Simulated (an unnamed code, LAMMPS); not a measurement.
# A ladder of settings on aqueous K+ and SO4 2-, 1.1 mol of salt per kg of water at 280 K (154 atoms), part 3 of 3

One fixed geometry of aqueous K+ and SO4 2-, 1.1 mol of salt per kg of water at 280 K (154 atoms) is solved on a ladder of settings. A setting counts as converged where the r.m.s. difference of forces stays under 1 % of the r.m.s. force.

unnamed code; Kohn-Sham DFT, PBE+D4, PAW (set soft_2), plane waves.

The cell: 53 O, 1 S, 98 H and 2 K. The network of contacts between molecules at the start is that of the classical potential that made the cell. The concentration wasn't checked against solubility and may exceed it. The density was typed from a rule of thumb and may lie off the real one at this temperature. Sampling is at Γ alone, for a cell whose shortest periodic width is 12 Å.

So far. Step 11 (Charge +1 (smearing 0.025 eV, spin polarised)): Forces differ from the reference by 57 meV/Å r.m.s., 9.9 % of their size. It took 71 s and 39 cycles; the reference's time can't be set against it, since the two runs asked for unlike analyses. The charged cell sits on a uniform background, and 6 levels, counted over both spins, are partly filled, with a moment of 0.92 μB; smearing, self-interaction or a start without moments can each leave the charge so.

## (15) Distances and neighbours

Bonds and neighbours are counted at the geometry of the runs.

Density 1.15 g/cm³, 9.928 Å³ an atom.

Pair distribution functions g(r), in bins of 0.2 Å:

| r (Å) | total | H-H | H-O | H-K | H-S | O-O | O-K |
| --- | --- | --- | --- | --- | --- | --- | --- |
| 0.90 | 2.81 | 0.00 | 6.40 | 0.00 | 0.00 | 0.00 | 0.00 |
| 1.10 | 2.25 | 0.00 | 5.15 | 0.00 | 0.00 | 0.00 | 0.00 |
| 1.30 | 0.00 | 0.00 | 0.00 | 0.00 | 0.00 | 0.00 | 0.00 |
| 1.50 | 0.18 | 0.00 | 0.19 | 0.00 | 0.00 | 0.00 | 0.00 |
| 1.70 | 1.51 | 2.48 | 1.15 | 0.00 | 0.00 | 0.00 | 0.00 |
| 1.90 | 0.55 | 0.17 | 1.10 | 0.00 | 0.00 | 0.00 | 0.00 |
| 2.10 | 0.52 | 0.85 | 0.41 | 0.00 | 0.00 | 0.00 | 0.00 |
| 2.30 | 0.72 | 1.34 | 0.30 | 0.00 | 0.00 | 0.39 | 0.00 |
| 2.50 | 0.59 | 1.11 | 0.17 | 0.47 | 2.07 | 0.34 | 0.00 |
| 2.70 | 0.93 | 1.14 | 0.37 | 0.00 | 2.51 | 2.12 | 3.90 |
| 2.90 | 0.97 | 0.67 | 0.82 | 1.80 | 3.00 | 2.17 | 3.38 |
| 3.10 | 1.10 | 0.74 | 1.47 | 0.65 | 0.64 | 1.07 | 0.60 |
| 3.30 | 1.13 | 0.84 | 1.48 | 1.93 | 0.56 | 0.72 | 2.62 |
| 3.50 | 1.15 | 1.02 | 1.39 | 1.79 | 0.00 | 0.67 | 0.45 |
| 3.70 | 1.13 | 1.09 | 1.12 | 2.26 | 2.25 | 1.04 | 0.00 |
| 3.90 | 1.09 | 1.27 | 0.98 | 0.62 | 1.21 | 1.09 | 0.00 |
| 4.10 | 1.15 | 1.22 | 1.09 | 0.90 | 0.72 | 1.21 | 1.71 |
| 4.30 | 0.95 | 0.96 | 0.93 | 0.85 | 0.99 | 1.10 | 0.62 |
| 4.50 | 1.02 | 1.06 | 0.98 | 1.08 | 0.30 | 1.02 | 1.71 |
| 4.70 | 1.01 | 0.99 | 0.97 | 0.70 | 1.38 | 1.26 | 0.79 |
| 4.90 | 0.93 | 0.93 | 0.97 | 0.91 | 0.52 | 0.84 | 1.18 |
| 5.10 | 0.94 | 0.91 | 0.97 | 0.35 | 1.45 | 1.00 | 1.11 |
| 5.30 | 0.95 | 0.99 | 0.94 | 1.33 | 1.10 | 0.86 | 0.60 |
| 5.50 | 1.01 | 1.01 | 1.05 | 1.02 | 1.23 | 0.80 | 1.13 |
| 5.70 | 0.99 | 0.97 | 1.01 | 1.73 | 0.38 | 0.92 | 1.24 |

Bonds by pair of elements; cutoffs follow the first minimum of g(r), held within bounds set by covalent radii, and pairs that aren't listed don't count as bonded:

| pair A-B | cutoff (Å) | bonds | mean length (Å) | spread (Å) | shortest (Å) | B about A | A about B |
| --- | --- | --- | --- | --- | --- | --- | --- |
| H-O | 1.21 | 98 | 1 | 0 | 1 | 1 | 1.85 |
| O-K | 3.15 | 11 | 2.84 | 0.131 | 2.65 | 0.208 | 5.5 |
| O-S | 1.88 | 4 | 1.44 | 0.003 | 1.44 | 0.075 | 4 |

The cutoff for O-K falls short of the minimum of g(r), so counts run low and odd coordinations can be artefacts.

How many atoms have how many bonded neighbours:

| element | mean | 1 | 2 | 3 | 4 | 5 | 6 |
| --- | --- | --- | --- | --- | --- | --- | --- |
| H | 1 | 98 | 0 | 0 | 0 | 0 | 0 |
| K | 5.5 | 0 | 0 | 0 | 0 | 1 | 1 |
| O | 2.13 | 2 | 42 | 9 | 0 | 0 | 0 |
| S | 4 | 0 | 0 | 0 | 1 | 0 | 0 |

Bond angles, per cent of each kind in bins of 5°:

| angle (°) | H-O-H | O-K-O | H-O-K |
| --- | --- | --- | --- |
| 50–55 | 0.0 | 4.0 | 0.0 |
| 55–60 | 0.0 | 4.0 | 0.0 |
| 60–65 | 0.0 | 0.0 | 0.0 |
| 65–70 | 0.0 | 8.0 | 0.0 |
| 70–75 | 0.0 | 0.0 | 5.6 |
| 75–80 | 0.0 | 8.0 | 0.0 |
| 80–85 | 0.0 | 8.0 | 5.6 |
| 85–90 | 0.0 | 0.0 | 11.1 |
| 90–95 | 0.0 | 12.0 | 0.0 |
| 95–100 | 0.0 | 8.0 | 5.6 |
| 100–105 | 0.0 | 4.0 | 22.2 |
| 105–110 | 100.0 | 8.0 | 0.0 |
| 110–115 | 0.0 | 0.0 | 11.1 |
| 115–120 | 0.0 | 8.0 | 0.0 |
| 120–125 | 0.0 | 0.0 | 11.1 |
| 125–130 | 0.0 | 0.0 | 16.7 |
| 130–135 | 0.0 | 8.0 | 0.0 |
| 135–140 | 0.0 | 4.0 | 5.6 |
| 140–145 | 0.0 | 8.0 | 0.0 |
| 145–150 | 0.0 | 4.0 | 5.6 |
| 150–155 | 0.0 | 0.0 | 0.0 |
| 155–160 | 0.0 | 0.0 | 0.0 |
| 160–165 | 0.0 | 0.0 | 0.0 |
| 165–170 | 0.0 | 0.0 | 0.0 |
| 170–175 | 0.0 | 4.0 | 0.0 |

Bond angles (no mean is given where the spread exceeds 20°):

| angle | count | mean (°) | spread (°) |
| --- | --- | --- | --- |
| H-O-H | 49 | 110 | 0 |
| O-K-O | 25 | - | - |
| H-O-K | 18 | 110 | 19.8 |
| O-S-O | 6 | 109 | 3 |
| K-O-S | 2 | 95.4 | 0.2 |

Hydrogen bonds between water molecules (O–O under 3.5 Å, H–O···O angle under 30°):

| hydrogen bonds to other water | molecules |
| --- | --- |
| 0 | 0 |
| 1 | 2 |
| 2 | 6 |
| 3 | 24 |
| 4 | 15 |
| 5 | 2 |

First shells of the ions:

| ion | count | shell | mean number |
| --- | --- | --- | --- |
| K | 2 | water O within 3.6 A | 7 |

Bond length by coordination (bonds to H left out):

| element | coordination | atoms | mean bond length (Å) |
| --- | --- | --- | --- |
| K | 5 | 1 | 2.91 |
| K | 6 | 1 | 2.78 |
| O | 1 | 2 | 1.44 |
| O | 2 | 2 | 2.05 |
| O | 3 | 9 | 2.88 |

The 49 water molecules hold 3.18 hydrogen bonds each to other water on average, with a mean O–O distance of 2.85 Å. Ion shells in this frame: K 7.0 (water O within 3.6 Å).

The surroundings of H71, picked at random, nearest first, numbered as they follow in the input and with coordinates relative to it.

| atom | x | y | z | distance (Å) | bonds | Löwdin charge (e) | Fx | Fy | Fz (eV/Å) |
| --- | --- | --- | --- | --- | --- | --- | --- | --- | --- |
| H71 | 0.00 | 0.00 | 0.00 | 0.00 | 1 | 0.39 | -0.51 | -0.08 | 0.47 |
| O69 | -0.42 | -0.25 | 0.87 | 1.00 | 2 | -0.73 | 0.52 | -0.21 | -0.02 |
| H70 | -0.62 | 0.58 | 1.40 | 1.63 | 1 | 0.37 | 0.53 | -0.56 | -0.69 |
| O51 | 0.10 | -0.01 | -1.84 | 1.84 | 2 | -0.71 | -0.18 | -0.22 | 0.23 |
| H52 | -0.34 | 0.88 | -1.71 | 1.95 | 1 | 0.39 | -0.07 | -0.36 | -0.34 |
| H41 | 1.33 | -0.37 | 1.94 | 2.38 | 1 | 0.40 | -0.19 | 0.56 | 0.66 |
| H134 | 0.49 | -2.51 | 0.03 | 2.56 | 1 | 0.41 | 0.28 | -1.14 | -0.56 |
| H53 | 0.71 | 0.04 | -2.63 | 2.72 | 1 | 0.38 | -0.14 | 0.53 | 0.47 |
| H119 | -0.82 | -1.51 | -2.17 | 2.76 | 1 | 0.39 | 0.00 | 0.08 | -0.39 |

The column of bonds counts only the pairs H-O within 1.21 Å, O-K within 3.15 Å, O-S within 1.88 Å; other neighbours, such as metal atoms beside each other in a compound, aren't counted, and periodic images can show an atom twice.

## (16) Summary of results

```yaml
free_energy_per_atom: -231.3885 eV/atom
pressure: -1.699 GPa
r_m_s_force_component: 0.5782 eV/Å
spacing_of_highest_filled_and_lowest_empty_level: 3.989 eV
wall_time_of_the_9_dft_runs: 11 min
```

In words: Tightening the reference moves its forces by 1.0 % with a cutoff of 500 eV, so it isn't converged in the basis. No finished run tests a denser k-mesh on its own, so convergence there is open. Of the other numerical variants, support functions medium (2.1 %), support functions low (2.2 %) and cutoff 250 eV (26 %) lie over 1 %. Functional revPBE+D4 (9.8 %) is in doubt, since the dispersion model switches parameters near this geometry. The change to dispersion D3(BJ) moves the forces by 5.8 meV/Å r.m.s. (1.0 %). Left aside here: functional revPBE+D4 (57 meV/Å). At 154 atoms the fastest of the runs at a preset level, support functions low, takes roughly 5.7 times the time of plane waves (whose run also made extra analyses, so the like-for-like ratio is larger), in 11 SCF cycles against 9. Differences between support functions and plane waves include what basis error the plane-wave run still has.

In the run with charge +1 (smearing 0.025 eV, spin polarised): the moment of 0.92 μB falls short of a whole electron because smearing spreads the odd electron over both spins. In the reference run: between filled and empty levels lie 3.99 eV (at Γ alone); a semilocal functional tends to put such gaps too low. In a disordered cell it changes from sample to sample and from frame to frame. The 49 water molecules hold 3.18 hydrogen bonds each to other water on average, with a mean O–O distance of 2.85 Å.

**Limits.** In the spin-polarised runs the search for a state of lower energy was switched off. The force components of 0.58 eV/Å r.m.s. reflect the temperature of the frame as well as the gap between the generating potential and DFT, above all in bond lengths inside molecules. The program warns that the dispersion model switches its C6 values near this geometry, which can put artefacts into forces and pressure. The pressure of -1.7 GPa is that of one thermal frame, in which the classical model's bond lengths enter as well as the volume, without the kinetic term and with the strain of bonds inside molecules. Charged cells carry a uniform neutralising background, with no correction for images.

Wall times in the study that this comes from, which may hold more runs than are used here (K2H98SO53, 154 atoms), on shared hosts:

| program | run | level | charge | k-mesh | cutoff | hardware | wall time |
| --- | --- | --- | --- | --- | --- | --- | --- |
| unnamed code | SCF and DOS | PBE+D4 | 0 | 1×1×1 | 420 eV | 4 threads of Arm Neoverse V2 | 24 s |
| unnamed code | SCF and DOS | revPBE+D4 | 0 | 1×1×1 | 420 eV | 4 threads of Arm Neoverse V2 | 23 s |
| unnamed code | SCF and DOS | PBE+D4, low-accuracy support functions | 0 | 1×1×1 | 420 eV | 4 threads of Arm Neoverse V2 | 2.3 min |
| unnamed code | SCF and DOS | PBE+D4 | 0 | 1×1×1 | 500 eV | 4 threads of Arm Neoverse V2 | 29 s |
| unnamed code | SCF and DOS | PBE+D4, medium-accuracy support functions | 0 | 1×1×1 | 464 eV | 4 threads of Arm Neoverse V2 | 2.5 min |
| unnamed code | SCF and DOS (altered settings) | PBE+D4 | 0 | 1×1×1 | 250 eV | 4 threads of Arm Neoverse V2 | 15 s |
| unnamed code | SCF and DOS | PBE+D3(BJ) | 0 | 1×1×1 | 420 eV | 4 threads of Arm Neoverse V2 | 21 s |
| unnamed code | SCF and DOS | PBE+D4, spin-polarised | +1 | 1×1×1 | 420 eV | 4 threads of Arm Neoverse V2 | 71 s |

[Logs are printed without paths, hosts, clocks, repeated set-up lines and the standing remarks that a program may print on its own settings, such as how far it seeks lower states.]

[Hosts, paths, dates, database ids (printed as entryN), source tags and the programs' standing remarks are cut or masked in the printed files.]
